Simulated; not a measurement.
# Photoemission of the MXene Cr3C2 with Cl ends, part 2 of 4

Wanted: the XPS lines and the band structure of the MXene Cr3C2 with Cl ends.

DFT, PBE, plane-wave PAW, default files, scalar-relativistic.

So far: Set-up; Relaxing the atoms.

## (3) Layer-resolved bands, DOS and potential

This is the main run. States are solved along the surface zone's path and weighed by where they lie along the normal, since photoemission sees the top layers.

input.yaml

```yaml
crystal:
  lattice:
    - [3.1139249425, 0.0, 0.0]
    - [-1.5569624713, 2.6967381057, 0.0]
    - [0.0, 0.0, 23.2]
  atoms:
    - { symbol: Cl, position: [0.6666666667, 0.3333333333, 0.6604282084] }
    - { symbol: Cr, position: [0.3333333333, 0.6666666667, 0.5872719803], spin: 3.0 }
    - { symbol: C, position: [0.0, 0.0, 0.5498834517] }
    - { symbol: Cr, position: [0.6666666667, 0.3333333333, 0.5], spin: 3.0 }
    - { symbol: C, position: [0.3333333333, 0.6666666667, 0.4501165483] }
    - { symbol: Cr, position: [0.0, 0.0, 0.4127280197], spin: 3.0 }
    - { symbol: Cl, position: [0.6666666667, 0.3333333333, 0.3395717916] }
magnetization:
  spin_polarized: true
kpoints:
  mp_grid: { grid: [12, 12, 1] }
scf:
  occupations: { method: fermi_dirac, width: 0.05 }
  n_extra_bands: 8
hamiltonian:
  xc: pbe
  pseudopotentials: { kind: paw }
output:
  forces: true
  write_potential: true
  volumetric_format: []
  efg: { contact_densities: true }
  dos:
    projected: true
    de: 0.05
    e_range: [-30, 12]
    method: { smearing: { sigma: 0.15, scheme: gaussian } }
  eigenstates:
    kpoints:
      - [0.33333333, 0.33333333, 0.0]
      - [0.31666667, 0.31666667, 0.0]
      - [0.3, 0.3, 0.0]
      - [0.28333333, 0.28333333, 0.0]
      - [0.26666667, 0.26666667, 0.0]
      - [0.25, 0.25, 0.0]
      # [... 40 more points ...]
      - [0.36666667, 0.26666667, 0.0]
      - [0.35, 0.3, 0.0]
    e_range: [-8.0, 4.0]
    unfold:
      supercell_matrix: [[1, 0, 0], [0, 1, 0], [0, 0, 1]]
      layers:
        axis: 3
        edges: [0.167158, 0.431422, 0.431522, 0.568477, 0.568577, 0.832842]
```

Launch:

```bash
dft run input.yaml --threads 4 --pin off --max-ram 12288MiB --backend cpu --events-out ev --progress --plain --runs-dir out
```

Numbers of over 12 decimals in the logs are rounded to 6 here.

The program printed:

```text
[...]
Crystal: 7 atoms, lattice volume = 194.821 Å³
Basis set: ecut = 420 eV, 3761 PW (Γ), exchange–correlation on 48×48×320 points (8 copies of the dense FFT grid, shifted against one another)
Bands: 40, of which v1, the nominal top of the filled ones, is band 32 counted from 1 (31 counted from 0)
Symmetry: 12 space group operations
[...]
k-points: 19 of 144
[...]
Starting moments: Σ|m| = 9 μB on 3 of 7 sites
[...]
SCF iter   1: F=—  HF=-12808.493262 eV  |F-HF|=—  |Δ(HF+E_count)|=         —  Δρ=1.20e-1 (↑1.20e-1 ↓5.44e-2)  dr2=5.82e1  dr2_m=5.03e0  M=4.154 μB ∫|m|=4.387 μB  β_m=0.30  ethr=3.10e-3  ⟨swp⟩=9.9  Hψ=7935  notcnv=0
[...]
SCF iter  13: F=-12796.158070 eV  HF=-12796.158070 eV  |F-HF|=1.66e-10  |Δ(HF+E_count)|=   1.05e-8  Δρ=2.97e-7 (↑2.86e-7 ↓2.97e-7)  dr2=8.16e-10  dr2_m=1.01e-10  M=5.044 μB ∫|m|=5.760 μB  ethr=6.88e-12  ⟨swp⟩=11.7  Hψ=11769  notcnv=0
SCF 1 converged in 13 iterations: F = -12796.158070 eV  dr2 = 8.16e-10
[...]
NSCF: frozen V_eff on 48 k-points
SCF converged after 13 iterations
Magnetization: 5.0444 μB (34.5222 up, 29.4778 down)
Absolute magnetization: 5.7649 μB (∫|ρ↑−ρ↓|, with the PAW one-centre terms)
[...]
Per-site moments (μB) at R_I (Å): [(0.048010, 1.019864), (1.825507, 0.823409), (-0.140446, 0.823409), (0.774826, 0.881970), (-0.140446, 0.823409), (1.825507, 0.823409), (0.048010, 1.019864)]
Free energy (F): -12796.158070 eV
[...]
Internal energy: -12796.124869 eV  (E = F + TS)
E sigma→0 (E₀):  -12796.141470 eV
Entropy (-TS):   -0.033201 eV (-4.743 meV/atom)
Fermi energy:    2.487207 eV
[...]
--- Forces (eV/Å), atoms counted from 1 ---
  atom   1  Cl    -0.00000000    -0.00000000    -0.01583398
  atom   2  Cr    -0.00000000    -0.00000000     0.01645355
  atom   3  C      0.00000000     0.00000000    -0.00587965
  atom   4  Cr     0.00000000     0.00000000     0.00000000
  atom   5  C      0.00000000    -0.00000000     0.00587965
  atom   6  Cr     0.00000000     0.00000000    -0.01645355
  atom   7  Cl     0.00000000     0.00000000     0.01583398
  max |Σ_I F_I| component: 1.85e-17 eV/Å
--- PAW observables at the nuclei: V_zz in 10²¹ V/m², potentials from the cell's mean, atoms counted from 1 ---
  atom   1  Cl V_zz =    +7.737188   η = 0.0000   by run symmetry: allowed
            electrostatic potential = -1770.810374 V   contact ρ = 24097.125460 e/Å³   contact ρ_s (e/Å³): all electrons +0.411110, valence +0.426211
  atom   2  Cr V_zz =    +3.253252   η = 0.0000   by run symmetry: allowed
[...]
atom   3  C  V_zz =    +0.919566   η = 0.0000   by run symmetry: allowed
[...]
atom   4  Cr V_zz =    -0.554592   η = 0.0000   by run symmetry: allowed
[...]
atom   5  C  V_zz =    +0.919566   η = 0.0000   by run symmetry: allowed
[...]
atom   6  Cr V_zz =    +3.253252   η = 0.0000   by run symmetry: allowed
[...]
atom   7  Cl V_zz =    +7.737188   η = 0.0000   by run symmetry: allowed
[...]
--- Band table (eV; the first three rows and the last of 38) ---
  k-point 0 ↑: bands = [... 28 lower, 0.9381, 0.9381, 1.3680, 1.6150, 1.6150, 2.3529, 2.3529, 2.8454, ... 4 higher]
  k-point 1 ↑: bands = [... 28 lower, 0.6497, 0.9508, 1.5101, 1.6522, 1.7644, 2.2415, 2.3401, 2.8426, ... 4 higher]
  k-point 2 ↑: bands = [... 28 lower, 0.2687, 1.0661, 1.5701, 1.8183, 1.9430, 2.0746, 2.3578, 2.9347, ... 4 higher]
  k-point 18 ↓: bands = [... 28 lower, 2.6983, 2.7067, 2.7067, 3.7074, 3.9811, 3.9811, 4.2878, 4.6228, ... 4 higher]
```

Run time: 32 s. Hardware: 4 threads of Arm Neoverse N1, shared host; peak memory 0.78 GiB; 2 min of CPU time.

Numbers from this step:

```yaml
zero_of_energy: Fermi level
share_of_occupied_states_in_no_projected_shell: 0.0063 of the occupied states in the window
dos_at_the_fermi_level: 3.805 states/eV/cell
```

A(k,E), total, spin up over k along the path and E. Zero: Fermi level.

Ten even steps from '0' (0.1 eV⁻¹) to '9' (7.1 eV⁻¹), each cell a mean:
```
114532211234443222221134455211
332222000000000000013333331233
222223442110001123444444322222
001111123455555442111111111000
333334454455554433455566654333
788998776642224677777899999877
542111123456665433443211123455
344422211124543322100000000123
000123344445654210000000001200
000000011378788653100001121000
000011237763235657754333200000
443332453310001322356655544444
112247546432123464444566642111
124565565335653356444444455321
986654553452124325533466679989
446433312334643331332211112544
353344221012222112242222222342
953466532210001222345322222359
244311121000000012221221112332
000000001210001210002122222200
000000000012221000000122221000
000000000000000000000000000000
```
Columns: k along the path (Å⁻¹) from 0 to 3.18; rows upwards: E (eV) from -7.7 to 1.82.

A(k,E), total, spin dn over k along the path and E. Zero: Fermi level.

Ten even steps from '0' (0.0 eV⁻¹) to '9' (6.6 eV⁻¹), each cell a mean:
```
775445434555555543346876666777
443445788654335689987655543334
124443356679998654432122234421
631000001233333221122211112346
244310000000000012210000000022
001344422211011220000000000210
000001233446764310000000002100
000000000137774222200000020000
000000013576667653222211200000
000012225441013335643333100000
443321352410001321356654543444
122236646655555675555577752211
122476555212221145333322355221
457764475553235546534566779754
876622422334543332322322223788
255334221002220012332111112332
842367411221012221365322222258
677753342000000013423322223356
001000002200000121012222223320
000000000022222100000221222000
000000000000000000000012100000
000000000000000000000000000000
```
Columns: k along the path (Å⁻¹) from 0 to 3.18; rows upwards: E (eV) from -7.7 to 1.82.

A(k,E), top over k along the path and E. Zero: Fermi level.

Ten even steps from '_' (0.03 eV⁻¹) to '@' (3.96 eV⁻¹), each cell a mean:
```
==++++++====--::----==++++++==----::::--++**********##**++==
====--::----==++==----::::::::--==++++====----------::--====
....::::::----------==++++++==----------::::::::....::::....
::..__________..::::------------::..........__________....::
::----::::::::::::::::------::::::::----::::::::::::::::::::
++++****####**++++==--::..::--==++++====++++******++++**++++
--::..........::----==******==--::::::::::....__....::------
..::::::............--**####==::::::..____________..____....
________..::::--==++##%%%%%%##++--::......______..____..____
__________....::==++##**==++##**++++==--::::::::....________
............--****##++::::::==**++++********++====::........
::::::::--++##++++++----------++**--==++**********++--::::::
....::--**##++++##--::::::::::--**++============++++--::....
--==++##**====##++====++++++====++##==--====++++++##%%**==--
@@%%####==::++==::--==::::::----::==++::::--======++##@@@@@@
--++##====++==::::::..--==--..::::::==--::..........::++++--
##++--==**##==::....::::..::::....::--##++--::::::::::--++##
@@##**##**======::..__________..::--====**++----------==**@@
..::--::..____..::..__________..::::....::----------====--..
__________________................______..::::::--::::..____
______________________......________________..::::..________
____________________________________________________________
```
Columns: k along the path (Å⁻¹) from 0 to 3.18; rows upwards: E (eV) from -7.7 to 1.82.

A(k,E), middle over k along the path and E. Zero: Fermi level.

Values in eV⁻¹, 12 rows by 16 columns, each cell a mean:
```
1.82 2.09 2.21 1.97 1.84 1.88 2.14 2.03 1.89 2.18 2.39 2.60 2.62 2.46 1.85 1.80
1.74 1.86 1.88 2.23 2.66 3.03 3.20 3.13 2.80 2.32 2.23 2.40 2.40 2.37 2.49 1.94
2.53 2.54 2.09 1.48 1.39 1.56 1.59 1.61 1.79 1.97 1.97 1.98 2.18 2.02 1.79 2.33
1.54 1.11 1.39 2.02 2.35 2.59 3.10 2.76 2.18 1.50 1.13 0.82 0.64 0.91 1.52 1.51
0.38 0.79 0.96 1.21 1.63 2.14 2.53 2.40 1.70 1.27 0.90 0.73 0.64 0.69 0.60 0.42
1.15 0.98 1.00 1.17 1.47 1.89 1.34 1.68 1.88 1.86 1.79 1.64 1.51 1.28 1.09 1.16
1.79 1.93 2.31 2.57 2.32 1.39 1.12 1.21 1.86 2.23 2.61 2.92 3.15 2.83 1.94 1.78
2.81 3.28 3.34 3.02 2.61 2.60 2.45 2.53 2.55 2.78 2.70 2.93 3.17 3.42 3.53 2.82
2.13 2.13 1.44 1.23 1.37 1.46 1.96 1.70 1.38 1.31 1.42 1.30 1.16 1.34 2.00 2.10
2.71 2.05 2.34 2.09 1.23 0.65 0.24 0.44 0.92 1.64 1.64 1.14 0.97 0.96 1.20 2.62
0.30 0.43 0.21 0.20 0.64 0.80 0.60 0.70 0.81 0.44 0.67 0.96 0.62 0.78 1.03 0.41
0.06 0.06 0.05 0.05 0.06 0.18 0.39 0.29 0.09 0.05 0.06 0.31 0.72 0.54 0.13 0.06
```
Columns: k along the path (Å⁻¹) from 0 to 3.18; rows upwards: E (eV) from -7.7 to 1.82.

Peaks of A(k,E) at the labelled points: for each region the eleven nearest the zero at most, each over 6 % of that point's highest, and the highest may be left out; weight and spread sum the levels within three half widths or 0.3 eV, so near peaks share levels. Peaks of the spectral function, the first 40 of 84 rows:

```
point  weight on  E (eV)  A (1/eV)  weight near the peak  rms spread of levels (eV)
    K      total   -3.26     7.147                     2                          0
    K      total   -2.86     7.003                     2                          0
    K      total   -1.16      8.57                     3                      0.045
    K      total    -0.5        10                     3                      0.015
    K      total   -0.02      5.24                     4                      0.108
    K      total    0.22     10.45                     4                      0.108
    K      total    1.06     8.015                     3                      0.078
    K      total     1.5     7.901                     3                      0.129
    K      total    1.82     5.744                     2                      0.108
    K        top   -3.26     1.662                 0.458                          0
    K        top   -2.86     1.498                 0.417                          0
    K        top   -1.16     2.707                 0.903                       0.04
    K        top    -0.5     3.649                 1.123                      0.016
    K        top   -0.02     1.287                 0.793                      0.117
    K        top    0.22     1.979                 0.793                      0.117
    K        top    1.08     2.057                 0.888                      0.083
    K        top    1.22     2.226                 1.649                      0.188
    K        top     1.5     2.917                 1.208                      0.132
    K        top    1.82     1.865                 0.697                      0.107
    K     middle   -3.82     1.985                 0.489                          0
    K     middle   -3.26     3.817                 1.083                          0
    K     middle   -2.86         4                 1.163                          0
    K     middle   -1.12     3.258                 1.191                      0.047
    K     middle    -0.5     2.698                 0.751                      0.011
    K     middle    0.22     6.484                 2.412                        0.1
    K     middle    1.06     3.912                 1.221                      0.047
    K     middle     1.5     2.058                 0.582                      0.105
    K     middle    1.82      2.01                 0.604                      0.105
    Γ      total   -2.08      12.6                     6                      0.144
    Γ      total   -1.78     10.19                     7                      0.197
    Γ      total   -1.58     11.44                     5                      0.108
    Γ      total   -1.14      15.9                     7                      0.127
    Γ      total   -0.88     9.052                     5                      0.119
    Γ      total   -0.14     7.253                     2                          0
    Γ      total    0.38     8.789                     3                      0.055
    Γ      total    0.84     9.637                     4                       0.07
    Γ      total    0.92     9.503                     4                       0.07
    Γ      total    1.64        11                     4                      0.045
    Γ        top   -2.62     1.455                 0.352                          0
    Γ        top   -2.06     4.039                 2.096                      0.146
```

The DOS has structure finer than the step of the table below, so its rows give means over 0.5 eV, whole bins alone (the curve runs from -18.6 to 1.57 eV). Peaks (eV: height): total -3.92: 8.85, -3.02: 7.39, -0.53: 8.87, 0.97: 7.30; Cr 3d -10.82: 1.41, -3.92: 3.00, -0.53: 7.66, 0.97: 6.22; Cl 3p -5.72: 2.92, -3.92: 3.16, -3.02: 2.84, -0.53: 0.785; C 2p -5.62: 1.52, -4.03: 2.42, -3.12: 1.75; C 2s -10.82: 3.96.

* holds the states left over by the projection beside any projected weight of its own. Table of DOS by E, zero at the Fermi level; means over each step; 7 of 8 lines; values in states/eV/cell:

```
E (eV)   total    Cr 3d    Cl 3p     C 2p     C 2s    Cr 4s   Cr 4p*
 -17.5       0        0        0        0        0   3.8e-7        0
 -17.0   0.149   7.1e-4   7.6e-4  0.00115   1.9e-4   0.0279   2.7e-4
 -16.5    1.43   0.0179   0.0169   0.0101  0.00212    0.215  0.00319
 -16.0    2.31   0.0656   0.0378   0.0125  0.00332    0.170  0.00510
 -15.5    3.88    0.158   0.0341   0.0138  0.00281   0.0708  0.00641
 -15.0   0.232   0.0100  0.00134   6.5e-4   6.9e-5  0.00125   3.6e-4
 -14.5       0        0        0        0        0        0        0
 -14.0       0        0        0        0        0        0        0
 -13.5  0.0114   1.6e-4   6.3e-5   2.8e-4  0.00476  0.00544   1.1e-4
 -13.0   0.380  0.00859  0.00206   0.0113    0.163    0.172  0.00443
 -12.5   0.557   0.0265  0.00264   0.0228    0.263    0.214  0.00878
 -12.0   0.649   0.0557  0.00257   0.0311    0.347    0.187   0.0134
 -11.5    1.01    0.138  0.00650   0.0396    0.610    0.175   0.0235
 -11.0    3.96    0.846   0.0327   0.0612     2.60    0.293   0.0830
 -10.5    1.44    0.365  0.00853   0.0102    0.977   0.0455   0.0302
 -10.0  1.6e-4   4.4e-5        0        0   1.1e-4   2.0e-6   3.2e-6
  -9.5       0        0        0        0        0        0        0
  -9.0       0        0        0        0        0        0        0
  -8.5       0        0        0        0        0        0        0
  -8.0       0        0        0        0        0        0        0
  -7.5  0.0277  0.00827  0.00772  0.00913   6.1e-5  0.00224   1.6e-4
  -7.0   0.650    0.191    0.182    0.218  0.00346   0.0448  0.00453
  -6.5    1.94    0.483    0.758    0.533   0.0184    0.104   0.0178
  -6.0    4.36    0.958     2.04     1.02   0.0373    0.186   0.0504
  -5.5    5.53     1.10     2.57     1.46   0.0654    0.167   0.0959
  -5.0    3.71    0.903     1.63    0.965   0.0466   0.0635   0.0685
  -4.5    6.43     2.21     2.28     1.71   0.0515   0.0394    0.103
  -4.0    8.16     2.74     2.97     2.18   0.0512   0.0330    0.135
  -3.5    6.28     2.31     2.44     1.38   0.0189   0.0252   0.0776
  -3.0    6.49     2.43     2.45     1.51   0.0133   0.0195   0.0633
  -2.5    3.64     1.40     1.45    0.731  0.00855  0.00749   0.0389
  -2.0    2.37     1.28    0.731    0.330  0.00532  0.00408   0.0195
  -1.5    2.08     1.46    0.394    0.200  0.00570  0.00428   0.0159
  -1.0    2.99     2.44    0.345    0.174  0.00535   0.0113   0.0179
  -0.5    7.12     6.07    0.681    0.271  0.00760   0.0363   0.0416
   0.0    3.52     3.04    0.316    0.125  0.00292   0.0104   0.0213
   0.5    2.97     2.63    0.149    0.129   0.0257   0.0152   0.0189
   1.0    6.39     5.44    0.437    0.321   0.0655   0.0375   0.0672
```

Sums over each group's atoms; a table of it gives point samples, which can step over narrow peaks. Table of DOS of the group by E, zero at the Fermi level; 7 of 14 lines; values in states/eV:

```
E (eV)  inner group: Cr 3d  layer 2: Cr 3d  other layers: Cr 3d  layer 1: Cl 3p  other layers: Cl 3p  layer 3: C 2p  inner group: C 2p
   -18                   0               0                    0               0                    0              0                  0
   -17              2.8e-5          7.0e-5               7.0e-5          8.9e-5               8.9e-5         1.8e-4             1.8e-4
   -16             0.00175          0.0303               0.0303          0.0195               0.0195        0.00625            0.00625
   -15              3.3e-5         0.00176              0.00176          2.3e-4               2.3e-4         1.1e-4             1.1e-4
   -14                   0               0                    0               0                    0              0                  0
   -13             0.00195         0.00312              0.00312         0.00111              0.00111        0.00576            0.00576
   -12              0.0119          0.0275               0.0275         0.00153              0.00153         0.0190             0.0190
   -11               0.406           0.221                0.221          0.0174               0.0174         0.0343             0.0343
   -10                   0               0                    0               0                    0              0                  0
    -9                   0               0                    0               0                    0              0                  0
    -8                   0               0                    0               0                    0              0                  0
    -7              0.0716          0.0659               0.0659          0.0926               0.0926          0.113              0.113
    -6               0.299           0.318                0.318           1.000                1.000          0.494              0.494
    -5               0.204           0.322                0.322           0.752                0.752          0.425              0.425
    -4                1.06           0.943                0.943            1.51                 1.51           1.19               1.19
    -3                1.10           0.726                0.726            1.34                 1.34          0.808              0.808
    -2               0.505           0.437                0.437           0.374                0.374          0.171              0.171
    -1               0.894           0.685                0.685           0.163                0.163         0.0912             0.0912
     0                1.75           0.731                0.731           0.153                0.153         0.0490             0.0490
     1                2.40            1.81                 1.81           0.247                0.247          0.174              0.174
```

(Part 2 of 4 ends here.)

[Logs are printed without paths, hosts, clocks, repeated set-up lines and the standing remarks that a program may print on its own settings, such as how far it seeks lower states.]

[Hosts, paths, dates, database ids (printed as entryN), source tags and the programs' standing remarks are cut or masked in the printed files.]

[Maps of the electrostatic potential energy from the program leave out the sawtooth potential of an applied field or a dipole correction, so their vacuum need not be flat; work functions include it.]
